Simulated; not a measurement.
# A defect in a wire: InAs wire along [110], 2 atoms a period, H-terminated, Co and Co in place of neighbours In and As

Wanted: the relaxed defect and the transmission past it, beside the channels of the perfect wire.

Method: DFT PBE, plane waves, PAW; relaxation of a wire's period, in the first sound run; inputs show where later runs differ.

**1. Starting point**

The cell holds 6 atoms: 4 H, 1 In and 1 As. Cell: a = 10.270 Å, b = 9.707 Å, c = 4.377 Å, α = 90.0°, β = 90.0°, γ = 90.0°. Vacuum lies along a and b. The structure's axis is c.

**2. The relaxed wire**

Band widths follow the bond lengths, so the wire is relaxed first. The atoms and the third cell vector are free; the box across stays fixed as vacuum. A Fermi-Dirac smearing is set since the result may be a metal. The pressure printed is a third of the stress's trace over the whole box, vacuum included; only the stress along the axis is relaxed.

The input, input.yaml:

```yaml
crystal:
  lattice:
    - [10.27, 0.0, 0.0]
    - [0.0, 9.707, 0.0]
    - [0.0, 0.0, 4.3769909755]
  atoms:
    - { symbol: H, position: [0.331061344, 0.649709264, 0.0] }
    - { symbol: In, position: [0.431127895, 0.499985981, 0.0] }
    - { symbol: As, position: [0.581809492, 0.499985981, 0.5] }
    - { symbol: H, position: [0.668946095, 0.369608964, 0.5] }
    - { symbol: H, position: [0.668946095, 0.630362997, 0.5] }
    - { symbol: H, position: [0.331061344, 0.350262697, 0.0] }
kpoints:
  mp_grid: { grid: [1, 1, 19] }
scf:
  occupations: { method: fermi_dirac, width: 0.05 }
hamiltonian:
  xc: pbe
relax:
  cell: { fix: [a, b, alpha, beta, gamma] }
  max_steps: 60
```

On the command line:

```console
$ dft run input.yaml --threads 4 --pin off --max-ram 16384MiB --backend cpu --events-out ev --progress --plain --runs-dir out
```

Numbers of over 12 decimals in the logs are rounded to 6 here.

The program printed:

```text
Engine: dft, aarch64-unknown-linux-gnu
Pseudopotentials: kind: paw
Pseudopotential: H, paw, valence charge 1, recommended cutoff 420 eV (normal), H.paw
Pseudopotential: In, paw, valence charge 13, recommended cutoff 420 eV (normal), In.paw
Pseudopotential: As, paw, valence charge 15, recommended cutoff 420 eV (normal), As.paw
Functional definition: PBE
  parameter kappa = 0.804
  parameter beta = 0.066725
  exchange = pbe_x(kappa = kappa, mu = beta*pi^2/3)
  correlation = pbe_c(beta = beta)
Crystal: 6 atoms, lattice volume = 436.346 Å³
Basis set: ecut = 420 eV, 8549 PW (Γ), exchange–correlation on 144×144×60 points (8 copies of the dense FFT grid, shifted against one another)
Bands: 22, of which v1, the nominal top of the filled ones, is band 16 counted from 1 (15 counted from 0)
Symmetry: 4 space group operations
Space group: Pmm2 (ITA 25), of the structure as read, at distance tolerance 7.6e-5 Å
k-points: 10 of 19
Non-local potential: H, projectors of the file, l = 0: 2, l = 1: 1
Non-local potential: In, projectors of the file, l = 0: 2, l = 1: 2, l = 2: 2, l = 3: 2
Non-local potential: As, projectors of the file, l = 0: 2, l = 1: 2, l = 2: 3, l = 3: 1
PAW form: soft (Blöchl's): semilocal exchange-correlation on the pseudo side does not see the compensation charge
PAW one-centre angular grid: H, 110 points (default); XC on 64 Gauss nodes
PAW one-centre angular grid: In, 590 points (default); XC on 64 Gauss nodes
PAW one-centre angular grid: As, 590 points (default); XC on 64 Gauss nodes
Initial density: superposition of atomic densities (neutral atoms: chi_scale 0, normalization atom), corrected by the library's trained network
Initial wavefunctions: pseudopotential atomic-orbital guess
Functional: x = pbe(κ = 0.804, μ = 0.219515), c = pbe(β = 0.066725)
SCF iter   1: F=—  HF=-10516.187507 eV  |F-HF|=—  |Δ(HF+E_count)|=         —  Δρ=2.20e-3  dr2=7.73e-2  ethr=1.77e-3  ⟨swp⟩=7.1  Hψ=1286  notcnv=0
preconditioner: auto → Resta (q_TF=auto, 1.765 Å⁻¹)  ε∞=1.4  [insulator: Δε(μ)=3.163 eV  Ē_g=13.120 eV  σ=0.050 eV  W_gap=1.00  n_scr=38 (ndim 8)  ℏωp=8.3 eV  f_vac=0.712  D(μ)=0.00/eV (n_scr^D=0)  ε∞_Penn≈1.4  vacuum switching on, ρ_ref=1.2e-2 e/Å³]
SCF iter   2: F=—  HF=-10516.167517 eV  |F-HF|=—  |Δ(HF+E_count)|=   2.00e-2  Δρ=7.58e-4  dr2=4.68e-3  ethr=2.42e-4  ⟨swp⟩=3.0  Hψ=426  notcnv=0  defer=12
SCF iter   3: F=—  HF=-10516.168030 eV  |F-HF|=—  |Δ(HF+E_count)|=   5.13e-4  Δρ=3.48e-4  dr2=8.54e-4  ethr=1.46e-5  ⟨swp⟩=3.0  Hψ=402  notcnv=0  defer=12
SCF iter   4: F=—  HF=-10516.168772 eV  |F-HF|=—  |Δ(HF+E_count)|=   7.42e-4  Δρ=8.74e-5  dr2=6.59e-5  ethr=2.67e-6  ⟨swp⟩=2.1  Hψ=278  notcnv=0  defer=12
SCF iter   5: F=—  HF=-10516.168890 eV  |F-HF|=—  |Δ(HF+E_count)|=   1.18e-4  Δρ=2.15e-5  dr2=2.39e-6  ethr=2.06e-7  ⟨swp⟩=2.0  Hψ=413  notcnv=0  defer=12
SCF iter   6: F=—  HF=-10516.168893 eV  |F-HF|=—  |Δ(HF+E_count)|=   2.25e-6  Δρ=5.78e-6  dr2=1.19e-7  ethr=7.46e-9  ⟨swp⟩=3.0  Hψ=320  notcnv=0  defer=12
SCF iter   7: F=-10516.168893 eV  HF=-10516.168893 eV  |F-HF|=4.77e-9  |Δ(HF+E_count)|=   1.46e-7  Δρ=1.38e-6  dr2=9.21e-9  ethr=3.13e-10  ⟨swp⟩=4.2  Hψ=692  notcnv=0
SCF 1 converged in 7 iterations: F = -10516.168893 eV  dr2 = 9.21e-9
  greatest PAW one-centre occupation: 0.999 electrons in one spin orbital (limit 2), on the As atom at site 2 (counted from 0), in its partial waves of l = 2
relax step   1: F+E_penalty+E_count = -10516.16889284 eV  Δ(F+E_penalty+E_count) = +0.000e0 eV  max|allowed force component| = 9.286e-1 eV/Å  Δτ_max = 0.0000 Å  P = -0.336 GPa  Ω = 436.346 Å³  fix = [a, b, alpha, beta, gamma]  reactions: a -0.354, b -0.829 GPa  (7 SCF iters, dr2 threshold 1.00e-7 eV, accepted)
Crystal: 6 atoms, lattice volume = 438.153 Å³
Basis set: ecut = 420 eV, 8585 PW (Γ), exchange–correlation on 144×144×60 points (8 copies of the dense FFT grid, shifted against one another)
Initial density: handed on by an earlier stage of this run
Initial wavefunctions: those handed on with the density
iter 1 solved again at ethr=7.86e-4 eV; its pass at ethr=3.10e-3 eV (dr2=2.52e-1 eV) is discarded
SCF iter   1: F=—  HF=-10516.402851 eV  |F-HF|=—  |Δ(HF+E_count)|=         —  Δρ=7.07e-3  dr2=2.53e-1  ethr=7.86e-4  ⟨swp⟩=1.0  Hψ=1426  notcnv=0
preconditioner: auto → Resta (q_TF=auto, 1.764 Å⁻¹)  ε∞=1.4  [insulator: Δε(μ)=3.521 eV  Ē_g=13.126 eV  σ=0.050 eV  W_gap=1.00  n_scr=38 (ndim 8)  ℏωp=8.3 eV  f_vac=0.717  D(μ)=0.00/eV (n_scr^D=0)  ε∞_Penn≈1.4  vacuum switching on, ρ_ref=1.2e-2 e/Å³]
SCF iter   2: F=—  HF=-10516.342008 eV  |F-HF|=—  |Δ(HF+E_count)|=   6.08e-2  Δρ=3.65e-3  dr2=3.08e-2  ethr=7.86e-4  ⟨swp⟩=3.2  Hψ=387  notcnv=0
SCF iter   3: F=—  HF=-10516.339923 eV  |F-HF|=—  |Δ(HF+E_count)|=   2.08e-3  Δρ=1.26e-3  dr2=3.92e-3  ethr=9.63e-5  ⟨swp⟩=3.0  Hψ=500  notcnv=0  defer=18
SCF iter   4: F=—  HF=-10516.340258 eV  |F-HF|=—  |Δ(HF+E_count)|=   3.35e-4  Δρ=1.86e-4  dr2=1.19e-4  ethr=1.23e-5  ⟨swp⟩=2.5  Hψ=307  notcnv=0  defer=18
SCF iter   5: F=—  HF=-10516.340316 eV  |F-HF|=—  |Δ(HF+E_count)|=   5.82e-5  Δρ=4.71e-5  dr2=1.03e-5  ethr=3.71e-7  ⟨swp⟩=2.0  Hψ=362  notcnv=0  defer=18
SCF iter   6: F=-10516.340318 eV  HF=-10516.340318 eV  |F-HF|=9.02e-9  |Δ(HF+E_count)|=   1.41e-6  Δρ=8.93e-6  dr2=3.98e-7  ethr=1.87e-9  ⟨swp⟩=3.2  Hψ=864  notcnv=0
SCF 2 converged in 6 iterations: F = -10516.340318 eV  dr2 = 3.98e-7
relax step   2: F+E_penalty+E_count = -10516.34031773 eV  Δ(F+E_penalty+E_count) = -1.714e-1 eV  max|allowed force component| = 8.496e-1 eV/Å  Δτ_max = 0.1951 Å  P = -0.129 GPa  Ω = 438.153 Å³  energy of the carried Pulay correction = -2.344e-4 eV  fix = [a, b, alpha, beta, gamma]  reactions: a -0.394, b -0.304 GPa  (6 SCF iters, dr2 threshold 6.00e-7 eV, accepted)
Crystal: 6 atoms, lattice volume = 442.709 Å³
Basis set: ecut = 420 eV, 8649 PW (Γ), exchange–correlation on 144×144×60 points (8 copies of the dense FFT grid, shifted against one another)
iter 1 solved again at ethr=6.94e-5 eV; its pass at ethr=3.10e-3 eV (dr2=2.22e-2 eV) is discarded
SCF iter   1: F=—  HF=-10516.385740 eV  |F-HF|=—  |Δ(HF+E_count)|=         —  Δρ=2.44e-3  dr2=2.26e-2  ethr=6.94e-5  ⟨swp⟩=1.1  Hψ=1315  notcnv=0
preconditioner: auto → Resta (q_TF=auto, 1.761 Å⁻¹)  ε∞=1.4  [insulator: Δε(μ)=3.387 eV  Ē_g=13.303 eV  σ=0.050 eV  W_gap=1.00  n_scr=38 (ndim 8)  ℏωp=8.3 eV  f_vac=0.722  D(μ)=0.00/eV (n_scr^D=0)  ε∞_Penn≈1.4  vacuum switching on, ρ_ref=1.3e-2 e/Å³]
SCF iter   2: F=—  HF=-10516.381296 eV  |F-HF|=—  |Δ(HF+E_count)|=   4.44e-3  Δρ=1.21e-3  dr2=3.25e-3  ethr=6.94e-5  ⟨swp⟩=2.1  Hψ=318  notcnv=0
SCF iter   3: F=—  HF=-10516.381193 eV  |F-HF|=—  |Δ(HF+E_count)|=   1.03e-4  Δρ=3.37e-4  dr2=3.87e-4  ethr=1.02e-5  ⟨swp⟩=3.0  Hψ=346  notcnv=0
SCF iter   4: F=—  HF=-10516.381208 eV  |F-HF|=—  |Δ(HF+E_count)|=   1.58e-5  Δρ=4.62e-5  dr2=9.74e-6  ethr=1.21e-6  ⟨swp⟩=2.0  Hψ=269  notcnv=0
SCF iter   5: F=—  HF=-10516.381212 eV  |F-HF|=—  |Δ(HF+E_count)|=   3.04e-6  Δρ=1.44e-5  dr2=1.36e-6  ethr=3.04e-8  ⟨swp⟩=2.0  Hψ=380  notcnv=0
SCF iter   6: F=-10516.381211 eV  HF=-10516.381211 eV  |F-HF|=4.26e-9  |Δ(HF+E_count)|=   3.19e-7  Δρ=2.57e-6  dr2=2.34e-8  ethr=1.87e-9  ⟨swp⟩=5.1  Hψ=763  notcnv=0
SCF 3 converged in 6 iterations: F = -10516.381211 eV  dr2 = 2.34e-8
relax step   3: F+E_penalty+E_count = -10516.38121121 eV  Δ(F+E_penalty+E_count) = -4.089e-2 eV  max|allowed force component| = 1.232e-1 eV/Å  Δτ_max = 0.0685 Å  P = +0.158 GPa  Ω = 442.709 Å³  energy of the carried Pulay correction = -8.212e-4 eV  fix = [a, b, alpha, beta, gamma]  reactions: a +0.084, b +0.175 GPa  (6 SCF iters, dr2 threshold 6.00e-7 eV, accepted)
[...]
relax step   4: F+E_penalty+E_count = -10516.38506958 eV  Δ(F+E_penalty+E_count) = -3.858e-3 eV  max|allowed force component| = 9.962e-2 eV/Å  Δτ_max = 0.0136 Å  P = +0.031 GPa  Ω = 445.444 Å³  energy of the carried Pulay correction = -1.171e-3 eV  fix = [a, b, alpha, beta, gamma]  reactions: a -0.025, b +0.043 GPa  (5 SCF iters, dr2 threshold 6.00e-7 eV, accepted)
[...]
relax step   5: F+E_penalty+E_count = -10516.38680610 eV  Δ(F+E_penalty+E_count) = -1.737e-3 eV  max|allowed force component| = 2.947e-2 eV/Å  Δτ_max = 0.0175 Å  P = +0.003 GPa  Ω = 448.859 Å³  energy of the carried Pulay correction = -1.604e-3 eV  fix = [a, b, alpha, beta, gamma]  reactions: a -0.012, b -0.026 GPa  (5 SCF iters, dr2 threshold 6.00e-7 eV, accepted)
[...]
relax step   6: F+E_penalty+E_count = -10516.38706915 eV  Δ(F+E_penalty+E_count) = -2.631e-4 eV  max|allowed force component| = 1.277e-2 eV/Å  Δτ_max = 0.0066 Å  P = -0.002 GPa  Ω = 451.299 Å³  energy of the carried Pulay correction = -1.911e-3 eV  fix = [a, b, alpha, beta, gamma]  reactions: a -0.009, b -0.006 GPa  (5 SCF iters, dr2 threshold 5.43e-8 eV, accepted)
[...]
relax step   7: F+E_penalty+E_count = -10516.38705218 eV  Δ(F+E_penalty+E_count) = +1.697e-5 eV  max|allowed force component| = 1.987e-4 eV/Å  Δτ_max = 0.0013 Å  P = +0.001 GPa  Ω = 451.672 Å³  energy of the carried Pulay correction = -1.958e-3 eV  fix = [a, b, alpha, beta, gamma]  reactions: a -0.008, b +0.009 GPa  (4 SCF iters, dr2 threshold 1.02e-8 eV, accepted)
Basis set: ecut = 420 eV, 8845 PW (Γ), exchange–correlation on 144×144×64 points (8 copies of the dense FFT grid, shifted against one another)
Initial wavefunctions: pseudopotential atomic-orbital guess (no wavefunctions were taken with the density)
iter 1 solved again at ethr=5.61e-8 eV; its pass at ethr=3.10e-3 eV (dr2=1.79e-5 eV) is discarded
SCF iter   1: F=—  HF=-10516.387504 eV  |F-HF|=—  |Δ(HF+E_count)|=         —  Δρ=8.24e-5  dr2=1.85e-6  ethr=5.61e-8  ⟨swp⟩=3.4  Hψ=1838  notcnv=0
SCF iter   2: F=—  HF=-10516.388887 eV  |F-HF|=—  |Δ(HF+E_count)|=   1.38e-3  Δρ=4.13e-5  dr2=4.34e-7  ethr=5.78e-9  ⟨swp⟩=3.0  Hψ=431  notcnv=0
SCF iter   3: F=—  HF=-10516.389537 eV  |F-HF|=—  |Δ(HF+E_count)|=   6.50e-4  Δρ=6.00e-6  dr2=4.19e-8  ethr=1.36e-9  ⟨swp⟩=2.9  Hψ=326  notcnv=0
SCF iter   4: F=—  HF=-10516.389553 eV  |F-HF|=—  |Δ(HF+E_count)|=   1.65e-5  Δρ=1.09e-6  dr2=3.33e-9  ethr=1.31e-10  ⟨swp⟩=2.3  Hψ=383  notcnv=0
SCF iter   5: F=—  HF=-10516.389554 eV  |F-HF|=—  |Δ(HF+E_count)|=   6.74e-7  Δρ=2.60e-7  dr2=3.05e-10  ethr=1.04e-11  ⟨swp⟩=2.1  Hψ=281  notcnv=0
SCF iter   6: F=-10516.389554 eV  HF=-10516.389554 eV  |F-HF|=4.10e-9  |Δ(HF+E_count)|=   5.97e-9  Δρ=7.30e-8  dr2=1.77e-11  ethr=1.00e-12  ⟨swp⟩=5.0  Hψ=740  notcnv=0
SCF 8 converged in 6 iterations: F = -10516.389554 eV  dr2 = 1.77e-11
relax step   8: F+E_penalty+E_count = -10516.38955385 eV  Δ(F+E_penalty+E_count) = -2.502e-3 eV  max|allowed force component| = 1.063e-3 eV/Å  Δτ_max = 0.0000 Å  P = +0.005 GPa  Ω = 451.672 Å³  fix = [a, b, alpha, beta, gamma]  reactions: a -0.007, b +0.009 GPa  stress off target by 1.08e-2 GPa on what of the cell is left free  SCF on the basis re-selected at this cell (its energy is not comparable with the rows above)  (6 SCF iters)
basis re-selected at this cell: Δ(F+E_penalty+E_count) = -2.502e-3 eV, ΔP = +0.004 GPa vs the last step (what re-selecting the basis moved, of the pressure what is left beyond the Pulay correction that the steps carried, after the strain that the cell walked since its last selection, with what the two solves' SCF thresholds leave and, on support functions, any second-order correction that the steps lacked; it is no measure of the basis error at this ecutwfc). The dense FFT grid was sized anew with the basis: this SCF ran on 72×72×32 points, the steps before it on 72×72×30, so part of this shift can come from that change (see relax.cell in the input reference). [rest of the remark cut]
SCF converged after 6 iterations
Free energy (F): -10516.389554 eV
Harris-Foulkes:  -10516.389554 eV  (|F-HF|=4.10e-9)
Internal energy: -10516.389554 eV  (E = F + TS)
E sigma→0 (E₀):  -10516.389554 eV
Fermi energy:    -2.625224 eV
--- Per-component energies (eV) ---
  E_band       = -648.772149
  E_kinetic    = 396.689414
  E_local      = -8171.008521  (includes V_loc(G=0)·N_el)
  E_nonlocal   = -297.136501
  E_hartree    = 3859.865806
  E_xc         = -327.752256
  E_vxc        = -221.261129  (∫ρ·V_xc dr)
  E_paw        = -5993.278566  (= ΣΔE_a)
  E_vpaw       = -75.782368  (= ΣTr[D̂ρ^β])
  E_aug_tail   = -0.004566  (compensation charges beyond the density's cutoff)
  E_ewald      = 16.235635
  E_smearing   = -0.000000  (= −TS)
  E_closure    = -0.000000  (closes the sum)
  Σ components = -10516.389554   (vs F -10516.389554, Δ=0.00e0)
--- Forces (eV/Å), atoms counted from 1 ---
  atom   1  H      0.00026949    -0.00046329     0.00000000
  atom   2  In    -0.00038091     0.00000000     0.00000000
  atom   3  As     0.00106290     0.00000000     0.00000000
  atom   4  H     -0.00060999     0.00065822     0.00000000
  atom   5  H     -0.00060999    -0.00065822     0.00000000
  atom   6  H      0.00026949     0.00046329     0.00000000
  max |Σ_I F_I| component: 9.86e-7 eV/Å
--- Stress (GPa, compression-positive) ---
       -0.006597       0.000000       0.000000
        0.000000       0.009287       0.000000
        0.000000       0.000000       0.010826
  P = ⅓ Tr σ = 0.0045 GPa (0.045 kbar)
--- Relaxed structure (7 steps of the walk, 7 accepted, 1 SCFs on fresh bases) ---
  F+E_penalty+E_count = -10516.38955385 eV   max|allowed force component| = 1.063e-3 eV/Å   (the final SCF, on the basis selected at the relaxed cell)
  cell:  # Å, volume = 451.6716 Å³
    - [10.27, 0.0, 0.0]
    - [0.0, 9.707, 0.0]
    - [0.0, 0.0, 4.530720]
  atoms:
    - { symbol: H, position: [0.347769, 0.660773, 0.0] }
    - { symbol: In, position: [0.420752, 0.499986, 0.0] }
    - { symbol: As, position: [0.566916, 0.499986, 0.5] }
    - { symbol: H, position: [0.664874, 0.382971, 0.5] }
    - { symbol: H, position: [0.664874, 0.617001, 0.5] }
    - { symbol: H, position: [0.347769, 0.339199, 0.0] }
```

Run time: 35 s. Hardware: 4 threads of Arm Neoverse N1, shared host; peak memory 0.68 GiB; 2.2 min of CPU time.

Step by step:

```csv
step,energy less that of the first step (eV),largest force component (eV/Å),pressure (GPa),volume (Å³)
1,0.0000,0.9286,-0.34,436.35
2,-0.1714,0.8496,-0.13,438.15
3,-0.2123,0.1232,0.16,442.71
4,-0.2162,0.0996,0.03,445.44
5,-0.2179,0.0295,0.00,448.86
6,-0.2182,0.0128,0.00,451.30
7,-0.2182,0.0002,0.00,451.67
8*,-0.2207,0.0011,0.00,451.67
```

Relaxation steps marked * repeat the geometry before them on a plane-wave basis chosen anew for their cell, so energy and pressure can jump there.

Forces are held to the 4 operations that the run works with; a distortion that breaks them can't arise in this run.

```csv
cell as run,before,after,change
c (Å),4.377,4.531,+3.5 %
```

The atoms that moved most (Å, along periodic axes as changes of fractional coordinates times the final cell, across vacuum about the mean position):

```csv
atom,dx,dy,dz,length
H1,0.172,0.107,0.000,0.202
H6,0.172,-0.107,0.000,0.202
As3,-0.153,0.000,0.000,0.153
H4,-0.042,0.130,0.000,0.136
H5,-0.042,-0.130,0.000,0.136
In2,-0.107,0.000,0.000,0.107
```

Final coordinates:

```xyz
6
Lattice="10.2700 0.0000 0.0000 0.0000 9.7070 0.0000 0.0000 0.0000 4.5307" Properties=species:S:1:pos:R:3
H     3.5716    6.4141    0.0000
In    4.3211    4.8534    0.0000
As    5.8222    4.8534    2.2654
H     6.8283    3.7175    2.2654
H     6.8283    5.9892    2.2654
H     3.5716    3.2926    0.0000
```

This step gave:

```yaml
cell_length_along_the_wire: 4.531 Å
```

The cell's length comes to 4.531 Å with spin left out.

[end of part 1 of 5]

[Logs are printed without paths, hosts, clocks, repeated set-up lines and the standing remarks that a program may print on its own settings, such as how far it seeks lower states.]

[Hosts, paths, dates, database ids (printed as entryN), source tags and the programs' standing remarks are cut or masked in the printed files.]
